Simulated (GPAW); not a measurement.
## Sn chain with one Li atom in line: current against bias, fitted and tested on a withheld row

System: Sn chain with one Li atom in line, 12 Sn and 1 Li in the cell. Cell as run: a = 9.000, b = 9.000, c = 35.774 Å, angles 90.0, 90.0, 90.0°, 13 atoms. From the study “A Sn chain with one Li atom in line: relaxation, then transmission at several levels”.

Method: GPAW LCAO, PAW setups; relaxation of the junction within the symmetry of its start, lead ends held; GPAW LCAO, PAW setups; Landauer transmission from Green's functions with principal layers (ASE), zero bias (GPAW 26.7.0). Settings shared by all rows: DZP basis, PBE, grid spacing 0.2 Å, smearing width 0.1 eV, energies (-2, 2, 0.025) eV, broadening 0.0001 eV, 1×1×2 SCF mesh, 14 k-points along the leads, period 8.25 Å, temperature 300 K. The leads kept an estimated spacing and the cell its length, so the junction may be under some tension or compression. The geometry comes from the orbital basis, which tends to overbind, and kept the symmetry of the start, so a structure of lower symmetry may lie lower. The run had no spin polarisation, so a magnetic state, which chains and small molecules with open shells often have, wasn't tested. Spin-orbit coupling is left out, which matters for the heavy atoms here. The currents use the zero-bias T(E) throughout, which holds only while the bias is small against the distance to the nearest feature.

Current through one cell, from the zero-bias transmission. not self-consistent under bias; the bias window is split evenly.

Computed values, one withheld:

```
bias (V)  current (μA)
     0.1          1.05
     0.2          2.08
     0.5             ?
       1          9.46
     1.5         13.57
       2         17.73
```

Choose a law, fit it, and give the withheld current (bias = 0.5 V).

**Law.** With a transmission fixed at zero bias and a window split evenly, the current is odd in the bias: the first term is the conductance and the next ones follow the change of the transmission across the window. In symbols, I = c1 V + c3 V³ + c5 V⁵, with current in μA.

**Fit.** Least squares on 5 rows gives c1 = 10.0871, c3 = -0.67881 and c5 = 0.093434.

```
bias (V)  computed     fit  computed − fit
     0.1      1.05   1.008           0.042
     0.2      2.08   2.012           0.068
       1      9.46   9.502          -0.042
     1.5     13.57  13.549           0.021
       2     17.73  17.734          -0.004
```

In this fit the linear term is a conductance of 0.13 G₀ (G₀ = 77.48 μS).

**Prediction.** At bias = 0.5 V the law predicts 4.962 μA. The computed value is 5.04 μA, 0.078 above the prediction (1.6 % of it). The row lies between fitted rows, so this is an interpolation. The miss is 1.9 times the rms residual of the fit, 0.041.

Run time: 57 s on 1 thread of Arm Neoverse V1, shared host (GPAW, transmission, PBE, LCAO, LiSn12, 13 atoms, k-mesh 1×1×2, basis dzp, transverse mesh 1×1).

[Logs are printed without paths, hosts, clocks, repeated set-up lines and the standing remarks that a program may print on its own settings, such as how far it seeks lower states.]

[Hosts, paths, dates, database ids (printed as entryN), source tags and the programs' standing remarks are cut or masked in the printed files.]
